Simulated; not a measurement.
# BeS (model cell, started as NiAs type): phonons and vibrational spectra, part 2 of 2

Wanted: vibrations and spectra of BeS (model cell, started as NiAs type); the cell is already relaxed. After the zone centre comes a 3×3×2 q mesh on a 12×12×8 k mesh.

DFT PBEsol, scalar-relativistic, plane waves, PAW; PAW set soft_1.

So far. Step 2 (Zone-centre response): Before it was imposed, the acoustic sum rule was missed by 3.9e-5 eV/Å² and the charge sum rule by 0.0029 e. Small misses are needed for a sound result but don't prove that mesh and cutoff are converged. The lowest optical mode is imaginary, 176.6i cm⁻¹, so the energy falls along it.

The structure was built from a prototype and need not be the compound's stable phase.

### 3. The dispersion

Stability and thermal properties need the whole zone. Linear response on a 3×3×2 q mesh gives force constants as far as a supercell of that size would, and the tensors from the zone-centre run are typed in so that the long-range dipole term is interpolated apart.

File input.yaml:

```yaml
crystal:
  lattice:
    - [3.2709862285, 3.0058e-06, 0.0]
    - [-1.6354957174, 2.8327556664, 0.0]
    - [0.0, 0.0, 5.2065966239]
  atoms:
    - { symbol: Be, position: [0.0, 0.0, 0.0] }
    - { symbol: Be, position: [0.0, 0.0, 0.5] }
    - { symbol: S, position: [0.3333333333, 0.6666666667, 0.25] }
    - { symbol: S, position: [0.6666666667, 0.3333333333, 0.75] }
kpoints:
  mp_grid: { grid: [12, 12, 8] }
hamiltonian:
  xc: pbesol
  pseudopotentials: { kind: paw, paw: { folder: soft_1 }, xc_functional: pbe }
scf:
  occupations: { method: fixed }
output:
  eigenvalues: true
phonons:
  method: dfpt
  qmesh: [3, 3, 2]
  temperatures: { t_max: 1000, t_step: 50 }
  qpath:
    path:
      - [[0.0, 0.0, 0.0], [0.5, 0.0, 0.0], [0.33333333, 0.33333333, 0.0], [0.0, 0.0, 0.0], [0.0, 0.0, 0.5], [0.5, 0.0, 0.5], [0.33333333, 0.33333333, 0.5], [0.0, 0.0, 0.5]]
      - [[0.5, 0.0, 0.5], [0.5, 0.0, 0.0]]
      - [[0.33333333, 0.33333333, 0.5], [0.33333333, 0.33333333, 0.0]]
    npoints: 10
  non_analytic_term:
    high_frequency_dielectric_tensor: [[8.9946, 0.0, 0.0], [0.0, 8.9946, 0.0], [0.0, 0.0, 9.9286]]
    born_effective_charges:
      - { species: Be, tensor: [[2.6297, 0.0, 0.0], [0.0, 2.6297, 0.0], [0.0, 0.0, 2.834]] }
      - { species: Be, tensor: [[2.6297, 0.0, 0.0], [0.0, 2.6297, 0.0], [0.0, 0.0, 2.834]] }
      - { species: S, tensor: [[-2.6297, 0.0, 0.0], [0.0, -2.6297, 0.0], [0.0, 0.0, -2.834]] }
      - { species: S, tensor: [[-2.6297, 0.0, 0.0], [0.0, -2.6297, 0.0], [0.0, 0.0, -2.834]] }
    source: "zone-centre run at this cell"
```

Launch:

```
> dft run input.yaml --threads 4 --pin off --max-ram 10240MiB --backend cpu --events-out ev --progress --plain --runs-dir out
```

Numbers of over 12 decimals in the logs are rounded to 6 here.

Log:

```text
Warning: phonons: the dynamical matrix that this run interpolates holds no multipole term above the dipole-dipole one, and a site of this crystal is no centre of inversion, so its interpolated transverse optical and acoustic branches and sound speeds can stay off near Gamma, and the density of states and the thermodynamics with them. What a run solves at a wave vector of phonons.qpoints, Gamma apart, where the deck admits one, is free of this, and under fd what a larger phonons.supercell samples
[...]
Crystal: 4 atoms, lattice volume = 48.244 Å³
Basis set: ecut = 420 eV, 965 PW (Γ), exchange–correlation on 48×48×72 points (8 copies of the dense FFT grid, shifted against one another)
Bands: 12, of which v1, the nominal top of the filled ones, is band 8 counted from 1 (7 counted from 0)
Symmetry: 24 space group operations
k-points: 95 of 1152
[...]
SCF iter   1: F=—  HF=-1953.173412 eV  |F-HF|=—  |Δ(HF+E_count)|=         —  Δρ=2.89e-2  dr2=3.33e-1  ethr=3.10e-3  ⟨swp⟩=4.9  Hψ=6748  notcnv=0  defer=126
[...]
SCF iter   8: F=-1953.082045 eV  HF=-1953.082045 eV  |F-HF|=1.14e-12  |Δ(HF+E_count)|=  4.09e-12  Δρ=5.27e-8  dr2=1.27e-12  ethr=1.00e-12  ⟨swp⟩=9.5  Hψ=8253  notcnv=0
SCF 1 converged in 8 iterations: F = -1953.082045 eV  dr2 = 1.27e-12
[...]
NSCF: frozen V_eff on 95 k-points
[...]
DFPT response loops at q = (0, 0, 0) (fractional): preconditioner auto → Resta (q_TF=auto, 2.270 Å⁻¹)  ε∞=6.6 (no band partly filled); β = 1.00, the filter's whole step (`scf.mixing.beta` (0.50) is not read by the response loops at its default; to damp them type it under 1.00, their step now; it binds the ground state too); Broyden in place of MSR1
[...]
SCF converged after 8 iterations
Free energy (F): -1953.082045 eV
[...]
Internal energy: -1953.082045 eV  (E = F + TS)
E sigma→0 (E₀):  -1953.082045 eV
Fermi energy:    8.404637 eV
[...]
--- Band table (eV; the first three rows and the last of 95) ---
  k-point 0: bands = [... 4 lower, 7.5672, 7.6013, 7.6013, 8.4046, 11.8016, 13.4061, 14.0924, 14.0924]
  k-point 1: bands = [... 4 lower, 7.5813, 7.6128, 7.6128, 7.9765, 11.8648, 13.4707, 13.9663, 13.9663]
  k-point 2: bands = [... 4 lower, 7.6166, 7.6166, 7.6405, 7.6405, 12.0513, 13.4240, 13.7060, 13.7060]
  k-point 94: bands = [... 4 lower, 2.1448, 2.1448, 7.6226, 7.6226, 12.1781, 12.1781, 12.9095, 12.9095]
--- Phonons (Γ-DFPT): 4 representative perturbations + reference (Σ response iterations 12) ---
  ASR residual: 3.944e-5 → 0.000e0 eV/Å²; symmetrization residual: 5.226e-7 eV/Å²
  ASR residual per site (eV/Å²): 3.94e-5 3.94e-5 2.67e-5 2.67e-5
[...]
--- Phonons (arbitrary-q DFPT): 6 irreducible q on the 3×3×2 mesh ---
  q = [0.0000, 0.0000, 0.0000] (star 1, of the zone-centre solve; hermiticity 1.38e-7, symmetrization 3.20e-8): -176.60 -18.63 -18.63 -0.00 -0.00 0.00 256.46 256.46 280.96 280.96 349.39 595.36
  q = [0.0000, 0.0000, -0.5000] (star 1, 4 solved perturbations in 1176 linear systems a pass and spin channel, the states on 580 of 1152 k-point pairs; hermiticity 7.10e-8, symmetrization 3.87e-8): 51.32 51.32 51.32 51.32 257.41 257.41 285.05 285.05 285.05 285.05 526.44 526.44
[...]
sum rule: each row above includes the acoustic sum rule's correction from the zone centre's row sums; it moved no ω² by more than (1.09 cm⁻¹)²
  mesh force constants: q→R imaginary residual 0.00e0; ASR residual 3.944e-5 → 0.000e0 eV/Å²; symmetrization residual 3.553e-15 eV/Å²
  interpolated dispersion: 94 rows × 12 modes
  density of states and harmonic sums: on the 24×24×12 q-mesh, interpolated from the force constants of a 3×3×2 supercell (with the dipole–dipole term of supplied tensors)
  largest difference from the sums on the solved wave vectors: F 8.44e-2 eV, S 1.18e-4 and C_V 3.80e-5 eV/K
  zero-point energy: 0.187649 eV/cell   skipped modes (ω ≤ 0): 175, of them read as no rigid motion or as one in doubt: 172 (3.874e-1 modes/cell left out, lowest -176.60 cm⁻¹)   left out of the sums: 3.23e-2 of the cell's modes: C_V's classical limit lies that fraction below 3 k_B per atom; for a crystal, a wire or a layer, F and S can be off by more, and a phonons.interpolated_qmesh denser along its periods is the remedy for the sampling
```

The job ended after 2.4 min (4 threads of Arm Neoverse V2, shared host; peak memory 1.7 GiB; 9.4 min of CPU time).

This step gave:

| Property | Result |
| --- | --- |
| sum-rule residual before enforcement | 3.94e-5 eV/Å² |
| lowest frequency on the path | -176.6 cm⁻¹ |
| highest frequency on the path or at a solved wavevector | 595.4 cm⁻¹ |
| lowest mode on the q mesh (acoustic modes at Γ apart) | -176.6 cm⁻¹ |

Frequencies (cm⁻¹) solved at each irreducible wavevector; negative means imaginary. Frequencies by wavevector, by row:

```
q in reciprocal lattice units  star  mode 1  mode 2  mode 3  mode 4  mode 10  mode 11  mode 12
                        0 0 0     1  -176.6   -18.6   -18.6       0      281    349.4    595.4
                     0 0 -0.5     1    51.3    51.3    51.3    51.3    285.1    526.4    526.4
                   0 0.3333 0     6  -142.1     118   131.4     199    304.7    381.6    569.2
                0 0.3333 -0.5     6   164.1   164.1   179.2   179.2    327.3    401.3    401.3
              0.3333 0.3333 0     2  -111.6   202.8   207.6   207.6    342.8    344.4    344.4
           0.3333 0.3333 -0.5     2   142.2   142.2   172.4   172.4    345.6    422.5    422.5
```

Interpolated from a 3×3×2 q mesh, with the LO-TO term (at Γ the limit along the path; where Γ stands inside the path, tables give the limit on arrival). The phonon branches at the labelled points (cm⁻¹):

| point | branch 1 | branch 2 | branch 3 | branch 4 | branch 9 | branch 10 | branch 11 | branch 12 |
| --- | --- | --- | --- | --- | --- | --- | --- | --- |
| Γ | -177 | -19 | -19 | 0 | 281 | 349 | 549 | 595 |
| halfway | -149 | 92 | 110 | 170 | 299 | 322 | 451 | 569 |
| M | -140 | 52 | 181 | 191 | 298 | 310 | 360 | 567 |
| halfway | -125 | 174 | 188 | 191 | 300 | 316 | 357 | 499 |
| K | -112 | 203 | 208 | 208 | 319 | 343 | 344 | 344 |
| halfway | -140 | 105 | 124 | 180 | 312 | 313 | 467 | 528 |
| Γ | -177 | -19 | -19 | 0 | 281 | 349 | 549 | 595 |
| halfway | 25 | 25 | 42 | 42 | 285 | 326 | 474 | 576 |
| A | 51 | 51 | 51 | 51 | 285 | 285 | 526 | 526 |
| halfway | 127 | 127 | 186 | 186 | 320 | 320 | 425 | 425 |
| L | 161 | 161 | 177 | 177 | 359 | 359 | 388 | 388 |
| halfway | 154 | 154 | 164 | 164 | 354 | 354 | 406 | 406 |
| H | 142 | 142 | 172 | 172 | 346 | 346 | 422 | 422 |
| halfway | 138 | 138 | 181 | 181 | 323 | 323 | 412 | 412 |
| A | 51 | 51 | 51 | 51 | 285 | 285 | 526 | 526 |
| jump to L | 161 | 161 | 177 | 177 | 359 | 359 | 388 | 388 |
| halfway | 54 | 126 | 172 | 207 | 296 | 325 | 368 | 516 |
| M | -140 | 52 | 181 | 191 | 298 | 310 | 360 | 567 |
| jump to H | 142 | 142 | 172 | 172 | 346 | 346 | 422 | 422 |
| halfway | 58 | 182 | 182 | 195 | 336 | 336 | 387 | 387 |
| K | -112 | 203 | 208 | 208 | 319 | 343 | 344 | 344 |

Tetrahedra on a 24×24×12 mesh, mean over bins of 10 cm-1. Interpolated from a 3×3×2 q mesh. Phonon density of states against wavenumber; read off at these points:

| wavenumber (cm⁻¹) | phonon density of states (1/cm⁻¹/cell) |
| --- | --- |
| -175 | 1.0e-5 |
| -145 | 0.00162 |
| -125 | 0.00632 |
| -95 | 0.00345 |
| -65 | 0.00127 |
| -45 | 0.00114 |
| -15 | 0.00112 |
| 15 | 0.00131 |
| 35 | 0.00226 |
| 65 | 0.00775 |
| 95 | 0.0125 |
| 115 | 0.0271 |
| 145 | 0.0335 |
| 175 | 0.0344 |
| 195 | 0.0445 |
| 225 | 0.0431 |
| 235 | 0.0514 |
| 245 | 0.0284 |
| 275 | 0.0461 |
| 285 | 0.0526 |
| 305 | 0.0287 |
| 325 | 0.0333 |
| 335 | 0.0376 |
| 355 | 0.0155 |
| 365 | 0.0267 |
| 385 | 0.00963 |
| 405 | 0.00902 |
| 435 | 0.00867 |
| 465 | 0.00808 |
| 485 | 0.00952 |
| 515 | 0.00756 |
| 545 | 0.00705 |
| 565 | 0.00444 |
| 595 | 1.0e-4 |

The partial phonon density of states has structure finer than the step of the table below, so its rows give means over 25 cm⁻¹, whole bins alone (the curve runs from -187 to 623 cm⁻¹). Peaks (cm⁻¹: height): Be -120.4: 0.00942, -69.5: 0.00433, 129.2: 0.0191, 231.0: 0.0287, 419.5: 0.0125; S 195.4: 0.0218, 282.0: 0.0352, 332.9: 0.0298.

Phonopy on the run's constants, 19x19x11 mesh, Gaussian sigma 5.8 cm-1. Interpolated from a 3×3×2 q mesh. The partial phonon density of states by wavenumber; means over each step; values in 1/cm⁻¹/cell:

```
wavenumber (cm⁻¹)       Be        S
             -150  0.00153   6.8e-5
             -125  0.00670   2.0e-4
             -100  0.00193   6.7e-5
              -75  0.00334   7.1e-5
              -50  0.00134   2.1e-5
              -25   4.5e-4   2.2e-5
                0   2.2e-4   5.7e-5
               25   4.8e-4   3.5e-4
               50  0.00214  0.00197
               75  0.00635  0.00428
              100  0.00852  0.00678
              125   0.0180   0.0114
              150   0.0160   0.0182
              175   0.0157   0.0202
              200   0.0189   0.0196
              225   0.0247   0.0179
              250   0.0192   0.0183
              275   0.0156   0.0319
              300  0.00865   0.0264
              325  0.00620   0.0260
              350  0.00431   0.0222
              375  0.00724  0.00698
              400  0.00732  0.00102
              425  0.00908  0.00112
              450  0.00705   9.9e-4
              475  0.00724  0.00114
              500  0.00750  0.00108
              525  0.00618   8.3e-4
              550  0.00588   7.0e-4
              575  0.00197   1.5e-4
              600   1.4e-4        0
```

Symmetry leaves 6 wavevectors to solve. The lowest mode among them, the acoustic zeros apart, lies at Γ and is imaginary, 176.6i cm⁻¹, so the energy falls along it.

### 4. Another isotope

An isotope changes the mass and not the force constants, so no new electronic calculation is needed; the shifts show which modes move this element.

The same force constants with the mass of S changed from 32.060 to 33.968 u (phonopy, no LO-TO term). Both lists are sorted by frequency; levels can cross, so a row need not hold one and the same mode. Modes under 3 cm⁻¹ are left out. Isotope shifts, by row, the first 40 of 45 rows:

| q | rank | natural mass (cm⁻¹) | changed mass (cm⁻¹) |
| --- | --- | --- | --- |
| 0 0 0 | 1 | -176.6 | -175.5 |
| 0 0 0 | 2 | -18.63 | -18.63 |
| 0 0 0 | 3 | -18.63 | -18.63 |
| 0 0 0 | 7 | 256.5 | 249.2 |
| 0 0 0 | 8 | 256.5 | 249.2 |
| 0 0 0 | 9 | 281 | 279.2 |
| 0 0 0 | 10 | 281 | 279.2 |
| 0 0 0 | 11 | 349.4 | 339.4 |
| 0 0 0 | 12 | 595.4 | 595.4 |
| 0 0 -0.5 | 1 | 51.32 | 50.62 |
| 0 0 -0.5 | 2 | 51.32 | 50.62 |
| 0 0 -0.5 | 3 | 51.32 | 50.62 |
| 0 0 -0.5 | 4 | 51.32 | 50.62 |
| 0 0 -0.5 | 5 | 257.4 | 250.7 |
| 0 0 -0.5 | 6 | 257.4 | 250.7 |
| 0 0 -0.5 | 7 | 285.1 | 280.8 |
| 0 0 -0.5 | 8 | 285.1 | 280.8 |
| 0 0 -0.5 | 9 | 285.1 | 280.8 |
| 0 0 -0.5 | 10 | 285.1 | 280.8 |
| 0 0 -0.5 | 11 | 526.4 | 525.2 |
| 0 0 -0.5 | 12 | 526.4 | 525.2 |
| 0 0.3333 0 | 1 | -142.1 | -142.1 |
| 0 0.3333 0 | 2 | 118 | 116.3 |
| 0 0.3333 0 | 3 | 131.4 | 127.9 |
| 0 0.3333 0 | 4 | 199 | 195.2 |
| 0 0.3333 0 | 5 | 206 | 205.7 |
| 0 0.3333 0 | 6 | 224.3 | 224.3 |
| 0 0.3333 0 | 7 | 258.4 | 252 |
| 0 0.3333 0 | 8 | 299.2 | 291.6 |
| 0 0.3333 0 | 9 | 300.1 | 292.2 |
| 0 0.3333 0 | 10 | 304.7 | 299.1 |
| 0 0.3333 0 | 11 | 381.6 | 377.5 |
| 0 0.3333 0 | 12 | 569.2 | 567.6 |
| 0 0.3333 -0.5 | 1 | 164.1 | 162.7 |
| 0 0.3333 -0.5 | 2 | 164.1 | 162.7 |
| 0 0.3333 -0.5 | 3 | 179.2 | 174.2 |
| 0 0.3333 -0.5 | 4 | 179.2 | 174.2 |
| 0 0.3333 -0.5 | 5 | 221.9 | 221.5 |
| 0 0.3333 -0.5 | 6 | 221.9 | 221.5 |
| 0 0.3333 -0.5 | 7 | 265.4 | 260 |

A mode of this element alone would shift by -2.85 %. The highest zone-centre frequency without the field goes from 595.4 to 595.4 cm⁻¹ (+0.0 %).

### 5. What came out

```json
{"space group (within 0.01 Å)": "P6_3/mmc", "volume per atom": "12.1 Å³", "gap on the k-mesh": "1.39 eV", "highest optical mode at the zone centre (no LO-TO term)": "595 cm⁻¹", "top of the zone-centre spectrum with the field": "595 cm⁻¹", "lowest optical zone-centre mode": "-177 cm⁻¹", "mean high-frequency dielectric constant": "9.31", "largest Born charge (third of the trace)": "2.70 e", "lowest mode on the q mesh (acoustic modes at Γ apart)": "-177 cm⁻¹", "highest frequency on the path or at a solved wavevector": "595 cm⁻¹", "imaginary modes on the 3×3×2 q mesh": "yes"}
```

**Reading.** Modes are clearly imaginary (beyond 10i cm⁻¹) at 3 of the 6 irreducible wavevectors, most at Γ (176.6i cm⁻¹), so this structure is not a minimum of the energy. Without the field, the optical modes at Γ span -177 to 595 cm⁻¹ (negative means imaginary). The highest mode in this list at Γ, 595.4 cm⁻¹, is mostly motion of Be (100 % of the kinetic energy). The macroscopic field leaves the top of the zone-centre spectrum where it is. Among the real modes, the strongest infrared line is at 281 cm⁻¹. Averaged over orientations, the strongest Raman line at 532 nm and 300 K is at 256 cm⁻¹. The tensors are the static, non-resonant ones, while 532 nm light (2.33 eV) lies above the computed gap. The program warns that the interpolation holds no quadrupole term, so branches close to Γ can be off in this crystal. The PAW files were made for PBE and serve the other functionals too. The starting cell was built on a prototype and not taken from a measurement, so the phase need not exist. These are harmonic frequencies at zero temperature: anharmonic shifts, linewidths and thermal expansion are left out.

[Logs are printed without paths, hosts, clocks, repeated set-up lines and the standing remarks that a program may print on its own settings, such as how far it seeks lower states.]

[Hosts, paths, dates, database ids (printed as entryN), source tags and the programs' standing remarks are cut or masked in the printed files.]
